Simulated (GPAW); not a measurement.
## 1T-TaSSe monolayer in an electric field

Wanted: the out-of-plane polarisability of 1T-TaSSe monolayer.

Program: GPAW 26.7.0. Level of theory: GPAW, PAW setups; layer in a repeated cell with vacuum, relaxation of atoms and in-plane cell, in the first sound run; inputs show where later runs differ. Results are calculated unless marked as measured.

This is a report of a sequence of runs, with most program output left out.

## 1. Set-up

The cell holds 3 atoms: 1 Se, 1 Ta and 1 S. Cell: a = 3.405 Å, b = 3.405 Å, c = 19.625 Å, α = 90.0°, β = 90.0°, γ = 120.0°. Vacuum lies along c.

Coordinates:

```
Se Ta S
1.0
     3.40500    0.00000    0.00000
    -1.70250    2.94882    0.00000
     0.00000    0.00000   19.62450
Se Ta S
1 1 1
Direct
  0.66667 0.33333 0.40765
  0.00000 0.00000 0.50564
  0.33333 0.66667 0.59235
```

## 2. Relaxation

Forces are removed first; all later runs use this geometry.

Contents of run.py:

```python
import json
import numpy as np
from ase import Atoms
from ase.filters import FrechetCellFilter
from ase.optimize import BFGS
from gpaw import GPAW, PW

slab = Atoms(
    ['Se', 'Ta', 'S'],
    positions=[
        [1.70250, 0.98294, 8.00000],
        [0.00000, 0.00000, 9.92297],
        [-0.00000, 1.96588, 11.62454]],
    cell=[[3.405, 0.0, 0.0], [-1.7025, 2.94882, 0.0], [0.0, 0.0, 19.6245]],
    pbc=[True, True, True])

slab.calc = GPAW(mode=PW(600), xc='PBE', kpts={'size': (9, 9, 1), 'gamma': True},
                 occupations={'name': 'fermi-dirac', 'width': 0.05}, nbands='160%',
                 convergence={'density': 1e-05}, maxiter=200,
                 symmetry={'tolerance': 1e-3}, txt='slab.txt')
result = {}
# The in-plane cell is free; stress needs a cell that repeats along all three vectors
path = []
opt = BFGS(FrechetCellFilter(slab, mask=[1, 1, 0, 0, 0, 1]), maxstep=0.2)
opt.attach(lambda: path.append((slab.get_potential_energy(), slab.positions.tolist(), slab.get_forces().tolist())))
result['relaxed'] = bool(opt.run(fmax=0.02, steps=45))
result['path'] = path
result['cell'] = slab.cell.tolist()
print('in-plane lattice', slab.cell.cellpar().round(4)[[0, 1, 5]])
energy = slab.get_potential_energy()
fermi = slab.calc.get_fermi_level()
v = slab.calc.get_electrostatic_potential().mean((0, 1)) - fermi
n = slab.calc.get_pseudo_density().mean((0, 1))
L = slab.cell[2, 2]
z = np.arange(len(v)) * L / len(v)
low, high = slab.positions[:, 2].min(), slab.positions[:, 2].max()
below, above = np.interp([low - 5.8, high + 5.8], z, v)
slopes = [np.interp(x, z, np.gradient(v, z)) for x in (low - 5.8, high + 5.8)]
eps = np.array([[slab.calc.get_eigenvalues(k, s) for k in range(len(slab.calc.get_ibz_k_points()))]
                for s in range(slab.calc.get_number_of_spins())]) - fermi
top, bottom = eps[eps < 0].max(), eps[eps > 0].min()
dipole = slab.get_dipole_moment()[2]
print(f'energy {energy:.4f} eV, Fermi level {fermi:.4f} eV, dipole {dipole:.5f} e A')
print(f'potential 5.8 A off the faces, from the Fermi level: lower {below:.4f} eV, upper {above:.4f} eV')
print(f'slope of the potential there: lower {slopes[0]:.5f}, upper {slopes[1]:.5f} eV/A')
print(f'nearest levels on the mesh: {top:.4f} and {bottom:.4f} eV')
print('magnetic moment', round(slab.get_magnetic_moment(), 3))
result.update(energy=energy, fermi=fermi, dipole=dipole, below=below, above=above, slopes=slopes, edges=[top, bottom],
              z=z.tolist(), v=v.tolist(), n=n.tolist(), positions=slab.positions.tolist(),
              forces=slab.get_forces(apply_constraint=False).tolist(), moments=slab.get_magnetic_moments().tolist())
json.dump(result, open('result.json', 'w'))
```

Run with:

```sh
> OMP_NUM_THREADS=1 OPENBLAS_NUM_THREADS=1 python run.py
```

It took 4.1 min on 1 thread of Arm Neoverse V1, shared host; peak memory 0.33 GiB.

This step gave:

```yaml
dipole_along_the_normal: -0.02910 e·Å
levels_nearest_the_fermi_level_on_the_mesh: -0.1580, 0.02317 eV from the Fermi level
```

The electrostatic potential energy of an electron (without an applied field's), less the Fermi level, planar mean by z:

z (Å), electrostatic potential energy of an electron (without an applied field's), less the Fermi level, planar mean (eV) and a bar from the least value:
```
      0.0        4.9 ##############################
      0.5        4.9 ##############################
      1.0        4.9 ##############################
      1.5        4.9 ##############################
      2.0        4.9 ##############################
      2.5        4.9 ##############################
      3.0        4.8 ##############################
      3.5        4.8 ##############################
      4.0        4.8 ##############################
      4.5        4.8 ##############################
      5.0        4.8 ##############################
      5.5        4.8 ##############################
      6.0        4.7 ##############################
      6.5        4.5 #############################
      7.0        3.5 ############################
      7.5       -0.9 #######################
      8.0      -14.4 ######
      8.5      -13.6 #######
      9.0       -5.3 #################
      9.5      -13.0 ########
     10.0      -19.7 
     10.5       -9.7 ############
     11.0       -9.0 #############
     11.5      -14.9 ######
     12.0       -1.3 ######################
     12.5        3.7 ############################
     13.0        4.8 ##############################
     13.5        5.0 ##############################
     14.0        5.1 ##############################
     14.5        5.1 ##############################
     15.0        5.0 ##############################
     15.5        5.0 ##############################
     16.0        5.0 ##############################
     16.5        5.0 ##############################
     17.0        5.0 ##############################
     17.5        5.0 ##############################
     18.0        5.0 ##############################
     18.5        4.9 ##############################
     19.0        4.9 ##############################
     19.5        4.9 ##############################
```

Pseudo valence density, planar mean against z:

z (Å), pseudo valence density, planar mean (e/Å³) and a bar:
```
      4.5       0.00 
      5.0       0.00 
      5.5       0.00 
      6.0       0.00 
      6.5       0.01 
      7.0       0.06 ##
      7.5       0.24 ######
      8.0       0.29 ########
      8.5       0.38 ##########
      9.0       0.40 ###########
      9.5       0.66 ##################
     10.0       1.11 ##############################
     10.5       0.54 ###############
     11.0       0.46 #############
     11.5       0.36 ##########
     12.0       0.27 #######
     12.5       0.08 ##
     13.0       0.02 
     13.5       0.00 
     14.0       0.00 
     14.5       0.00 
     15.0       0.00
```

The relaxation lowered the energy of the cell by 0.527 eV (energies extrapolated to zero smearing; the optimiser's log prints free energies). The largest force left on a free atom is 0.0017 eV/Å.

## 3. Plane waves, PBE

The work function is the vacuum plateau of the electrostatic potential less the Fermi level; a dipole layer lets the two faces have plateaus of their own.

This step: GPAW, PAW setups; slab in vacuum (GPAW 26.7.0).

The cell differs from the one that the last finished run ended in (c 19.625 → 19.186 Å).

run.py: that of step 2 with these lines changed.

```diff
@@ -3,4 +3,2 @@
 from ase import Atoms
-from ase.filters import FrechetCellFilter
-from ase.optimize import BFGS
 from gpaw import GPAW, PW
@@ -10,21 +8,14 @@
     positions=[
-        [1.70250, 0.98294, 8.00000],
-        [0.00000, 0.00000, 9.92297],
-        [-0.00000, 1.96588, 11.62454]],
-    cell=[[3.405, 0.0, 0.0], [-1.7025, 2.94882, 0.0], [0.0, 0.0, 19.6245]],
-    pbc=[True, True, True])
+        [1.72066, 0.99342, 8.00000],
+        [0.00000, -0.00000, 9.69884],
+        [0.00000, 1.98684, 11.18643]],
+    cell=[[3.44131, 0.0, 0.0], [-1.72066, 2.98027, 0.0], [0.0, 0.0, 19.1864]],
+    pbc=[True, True, False])
 
-slab.calc = GPAW(mode=PW(600), xc='PBE', kpts={'size': (9, 9, 1), 'gamma': True},
+slab.calc = GPAW(mode=PW(400), xc='PBE', kpts={'size': (9, 9, 1), 'gamma': True},
                  occupations={'name': 'fermi-dirac', 'width': 0.05}, nbands='160%',
                  convergence={'density': 1e-05}, maxiter=200,
+                 poissonsolver={'dipolelayer': 'xy'},
                  symmetry={'tolerance': 1e-3}, txt='slab.txt')
 result = {}
-# The in-plane cell is free; stress needs a cell that repeats along all three vectors
-path = []
-opt = BFGS(FrechetCellFilter(slab, mask=[1, 1, 0, 0, 0, 1]), maxstep=0.2)
-opt.attach(lambda: path.append((slab.get_potential_energy(), slab.positions.tolist(), slab.get_forces().tolist())))
-result['relaxed'] = bool(opt.run(fmax=0.02, steps=45))
-result['path'] = path
-result['cell'] = slab.cell.tolist()
-print('in-plane lattice', slab.cell.cellpar().round(4)[[0, 1, 5]])
 energy = slab.get_potential_energy()
```

It took 18 s on 1 thread; peak memory 0.19 GiB.

This step gave:

* dipole along the normal: -0.02136 e·Å
* levels nearest the Fermi level on the mesh: -0.1580, 0.02312 eV from the Fermi level
* upper work function: 5.111 eV
* lower work function: 4.733 eV

Table of electrostatic potential energy of an electron (without an applied field's), less the Fermi level, planar mean by z:

z (Å), electrostatic potential energy of an electron (without an applied field's), less the Fermi level, planar mean (eV) and a bar from the least value:
```
        0        4.9 ##############################
        1        4.7 ##############################
        2        4.7 ##############################
        3        4.7 ##############################
        4        4.7 ##############################
        5        4.7 ##############################
        6        4.6 #############################
        7        2.3 ##########################
        8      -18.7 
        9       -7.1 ###############
       10      -16.0 ###
       11      -13.9 ######
       12        1.8 ##########################
       13        5.0 ##############################
       14        5.1 ##############################
       15        5.1 ##############################
       16        5.1 ##############################
       17        5.1 ##############################
       18        5.1 ##############################
       19        5.0 ##############################
```

Table of pseudo valence density, planar mean by z:

```tsv
z (Å)	pseudo valence density, planar mean (e/Å³)
0.00	0
0.64	0
1.28	0
1.92	0
2.56	1.7e-6
3.20	0
3.84	1.2e-5
4.48	5.9e-5
5.33	7.7e-4
5.97	0.00537
6.61	0.0381
7.25	0.220
7.89	0.233
8.53	0.431
9.17	0.529
9.81	1.10
10.45	0.470
11.09	0.390
11.72	0.297
12.36	0.0587
13.00	0.00746
13.64	9.5e-4
14.50	6.4e-5
15.14	9.4e-6
15.78	0
16.41	0
17.05	0
17.69	0
18.33	0
18.97	0
```

The potential is flat to 2.4e-5 eV/Å where it is read, so the vacuum is wide enough.

## 4. Field on

A uniform field along the normal polarises the slab; the atoms stay fixed, so this is the electronic response alone.

run.py: that of step 3 with these lines changed.

```diff
@@ -4,2 +4,3 @@
 from gpaw import GPAW, PW
+from gpaw.external import ConstantElectricField
 
@@ -18,2 +19,3 @@
                  poissonsolver={'dipolelayer': 'xy'},
+                 external=ConstantElectricField(-0.2, [0, 0, 1]),
                  symmetry={'tolerance': 1e-3}, txt='slab.txt')
```

The job ended after 61 s (1 thread; peak memory 0.27 GiB).

Numbers from this step:

| Property | Result |
| --- | --- |
| dipole along the normal | -0.08051 e·Å |
| levels nearest the Fermi level on the mesh | -0.1582, 0.02347 eV from the Fermi level |
| potential below the slab, the applied field's own ramp left out | 4.199 eV from the Fermi level |
| potential above the slab, the applied field's own ramp left out | 5.620 eV from the Fermi level |

Electrostatic potential energy of an electron (without an applied field's), less the Fermi level, planar mean against z:

```tsv
z (Å)	electrostatic potential energy of an electron (without an applied field's), less the Fermi level, planar mean (eV)
0.0	4.91
0.5	4.20
1.0	4.20
1.5	4.20
2.0	4.20
2.5	4.20
3.0	4.20
3.5	4.20
4.0	4.20
4.5	4.20
5.0	4.19
5.5	4.18
6.0	4.09
6.5	3.69
7.0	1.81
7.5	-5.99
8.0	-19.0
8.5	-8.14
9.0	-7.21
9.5	-18.1
10.0	-15.9
10.5	-6.97
11.0	-13.6
11.5	-8.26
12.0	2.21
12.5	4.92
13.0	5.48
13.5	5.59
14.0	5.61
14.5	5.62
15.0	5.62
15.5	5.62
16.0	5.62
16.5	5.62
17.0	5.62
17.5	5.62
18.0	5.62
18.5	5.62
19.0	5.29
```

The dipole is now -0.0805 e Å, against -0.021 in the run without a field.

## 5. Field on

run.py: that of step 4 with these lines changed.

```diff
@@ -19,3 +19,3 @@
                  poissonsolver={'dipolelayer': 'xy'},
-                 external=ConstantElectricField(-0.2, [0, 0, 1]),
+                 external=ConstantElectricField(-0.1, [0, 0, 1]),
                  symmetry={'tolerance': 1e-3}, txt='slab.txt')
```

Run time: 58 s. Hardware: 1 thread; peak memory 0.27 GiB.

Numbers from this step:

- dipole along the normal: -0.05097 e·Å
- levels nearest the Fermi level on the mesh: -0.1581, 0.02329 eV from the Fermi level
- potential below the slab, the applied field's own ramp left out: 4.465 eV from the Fermi level
- potential above the slab, the applied field's own ramp left out: 5.365 eV from the Fermi level

The electrostatic potential energy of an electron (without an applied field's), less the Fermi level, planar mean by z:

```tsv
z (Å)	electrostatic potential energy of an electron (without an applied field's), less the Fermi level, planar mean (eV)
0	4.92
1	4.47
2	4.47
3	4.47
4	4.47
5	4.46
6	4.35
7	2.04
8	-18.9
9	-7.16
10	-15.9
11	-13.7
12	2.00
13	5.23
14	5.36
15	5.36
16	5.36
17	5.36
18	5.36
19	5.15
```

The dipole is now -0.0510 e Å, against -0.021 in the run without a field.

## 6. In a field

run.py: that of step 5 with these lines changed.

```diff
@@ -19,3 +19,3 @@
                  poissonsolver={'dipolelayer': 'xy'},
-                 external=ConstantElectricField(-0.1, [0, 0, 1]),
+                 external=ConstantElectricField(-0.05, [0, 0, 1]),
                  symmetry={'tolerance': 1e-3}, txt='slab.txt')
```

Elapsed: 59 s, on 1 thread; peak memory 0.27 GiB.

## 7. Field on

run.py: that of step 6 with these lines changed.

```diff
@@ -19,3 +19,3 @@
                  poissonsolver={'dipolelayer': 'xy'},
-                 external=ConstantElectricField(-0.05, [0, 0, 1]),
+                 external=ConstantElectricField(0.05, [0, 0, 1]),
                  symmetry={'tolerance': 1e-3}, txt='slab.txt')
```

Run time: 59 s. Hardware: 1 thread; peak memory 0.27 GiB.

The electrostatic potential energy of an electron (without an applied field's), less the Fermi level, planar mean by z:

z (Å), electrostatic potential energy of an electron (without an applied field's), less the Fermi level, planar mean (eV) and a bar from the least value:
```
        0        4.9 ##############################
        1        4.9 ##############################
        2        4.9 ##############################
        3        4.9 ##############################
        4        4.9 ##############################
        5        4.9 ##############################
        6        4.7 ##############################
        7        2.4 ###########################
        8      -18.6 
        9       -7.1 ###############
       10      -16.0 ###
       11      -13.9 ######
       12        1.7 ##########################
       13        4.9 ##############################
       14        5.0 ##############################
       15        5.0 ##############################
       16        5.0 ##############################
       17        5.0 ##############################
       18        5.0 ##############################
       19        5.0 ##############################
```

## 8. In a field

run.py: that of step 7 with these lines changed.

```diff
@@ -19,3 +19,3 @@
                  poissonsolver={'dipolelayer': 'xy'},
-                 external=ConstantElectricField(0.05, [0, 0, 1]),
+                 external=ConstantElectricField(0.1, [0, 0, 1]),
                  symmetry={'tolerance': 1e-3}, txt='slab.txt')
```

Run time: 59 s. Hardware: 1 thread; peak memory 0.27 GiB.

The dipole is now 0.00813 e Å, against -0.021 in the run without a field.

## 9. In a field

run.py: that of step 8 with these lines changed.

```diff
@@ -19,3 +19,3 @@
                  poissonsolver={'dipolelayer': 'xy'},
-                 external=ConstantElectricField(0.1, [0, 0, 1]),
+                 external=ConstantElectricField(0.2, [0, 0, 1]),
                  symmetry={'tolerance': 1e-3}, txt='slab.txt')
```

It took 61 s on 1 thread; peak memory 0.27 GiB.

The dipole is now 0.0377 e Å, against -0.021 in the run without a field.

## 10. In a field

run.py: that of step 9 with these lines changed.

```diff
@@ -19,3 +19,3 @@
                  poissonsolver={'dipolelayer': 'xy'},
-                 external=ConstantElectricField(0.2, [0, 0, 1]),
+                 external=ConstantElectricField(0.3, [0, 0, 1]),
                  symmetry={'tolerance': 1e-3}, txt='slab.txt')
```

It took 62 s on 1 thread; peak memory 0.27 GiB.

The electrostatic potential energy of an electron (without an applied field's), less the Fermi level, planar mean by z:

```tsv
z (Å)	electrostatic potential energy of an electron (without an applied field's), less the Fermi level, planar mean (eV)
0.0	4.95
0.5	5.54
1.0	5.54
1.5	5.54
2.0	5.54
2.5	5.54
3.0	5.54
3.5	5.54
4.0	5.54
4.5	5.54
5.0	5.53
5.5	5.51
6.0	5.41
6.5	4.97
7.0	2.98
7.5	-5.00
8.0	-18.3
8.5	-7.62
9.0	-6.94
9.5	-18.0
10.0	-16.1
10.5	-7.41
11.0	-14.3
11.5	-9.16
12.0	1.13
12.5	3.72
13.0	4.23
13.5	4.33
14.0	4.35
14.5	4.35
15.0	4.35
15.5	4.35
16.0	4.35
16.5	4.35
17.0	4.35
17.5	4.35
18.0	4.35
18.5	4.35
19.0	4.63
```

The dipole is now 0.0673 e Å, against -0.021 in the run without a field.

## 11. The series

The members are put on one axis.

This step: induced dipole against applied field (GPAW 26.7.0).

Dipole along the normal against field:

```tsv
field (V/Å)	dipole along the normal (e·Å)
-0.200	-0.0805
-0.100	-0.0510
-0.050	-0.0362
0.000	-0.0214
0.050	-0.00665
0.100	0.00813
0.200	0.0377
0.300	0.0673
```

## 12. A changed run

One more run, with changed settings.

This step: GPAW, PAW setups; slab in vacuum (GPAW 26.7.0).

run.py: that of step 10 with these lines changed.

```diff
@@ -3,4 +3,3 @@
 from ase import Atoms
-from gpaw import GPAW, PW
-from gpaw.external import ConstantElectricField
+from gpaw import GPAW
 
@@ -15,7 +14,6 @@
 
-slab.calc = GPAW(mode=PW(400), xc='PBE', kpts={'size': (9, 9, 1), 'gamma': True},
+slab.calc = GPAW(mode='fd', h=0.4, xc='PBE', kpts={'size': (9, 9, 1), 'gamma': True},
                  occupations={'name': 'fermi-dirac', 'width': 0.05}, nbands='160%',
-                 convergence={'density': 1e-05}, maxiter=200,
+                 convergence={'density': 1e-05}, maxiter=100,
                  poissonsolver={'dipolelayer': 'xy'},
-                 external=ConstantElectricField(0.3, [0, 0, 1]),
                  symmetry={'tolerance': 1e-3}, txt='slab.txt')
```

Elapsed: 8.7 s, on 1 thread; peak memory 0.16 GiB.

The run finished. A setting was moved off its sound value on purpose, so it serves as a test and not as the result.

The fault put into the input: a grid far too coarse (mode = "fd" and h = 0.4).

Side by side:

```tsv
quantity	this run	sound run	difference
dipole along the normal (e·Å)	-0.022822	-0.021362	-0.00146
upper work function (eV)	5.1752	5.1107	0.0645
lower work function (eV)	4.7728	4.7327	0.0401
```

One result that differs is the dipole along the normal, -0.0228 e·Å against -0.0214 e·Å.

## 13. Results

```
work function, upper and lower face            : 5.111 and 4.733 eV
dipole along the normal                        : -0.0214 e Å
induced dipole per field                       : 0.296 e Å per V/Å
out-of-plane polarisability per area, α/(ε0 A) : 5.22 Å
```

The field induces 0.296 e Å per V/Å, a polarisable thickness α/(ε0 A) of 5.22 Å beside 3.19 Å between the outermost nuclei. A perfect conductor would give the distance between its two image planes; a dielectric of thickness t gives t(1 - 1/ε). The two faces differ by 0.38 eV, the step that the slab's dipole makes (e p/(ε0 A) gives 0.38 eV), so the dipole layer is needed. The induced dipole is linear in the field over this range. The relaxation of atoms and cell ran in a fully periodic cell without the dipole layer, so the atoms of this polar layer felt a small spurious field. The cell holds an odd number of electrons, so without spin polarisation it must come out metallic and without a moment, whatever its true state. The layer's cell and atoms come from the relaxation; spin-orbit coupling and temperature are left out.

[Logs are printed without paths, hosts, clocks, repeated set-up lines and the standing remarks that a program may print on its own settings, such as how far it seeks lower states.]

[Hosts, paths, dates, database ids (printed as entryN), source tags and the programs' standing remarks are cut or masked in the printed files.]
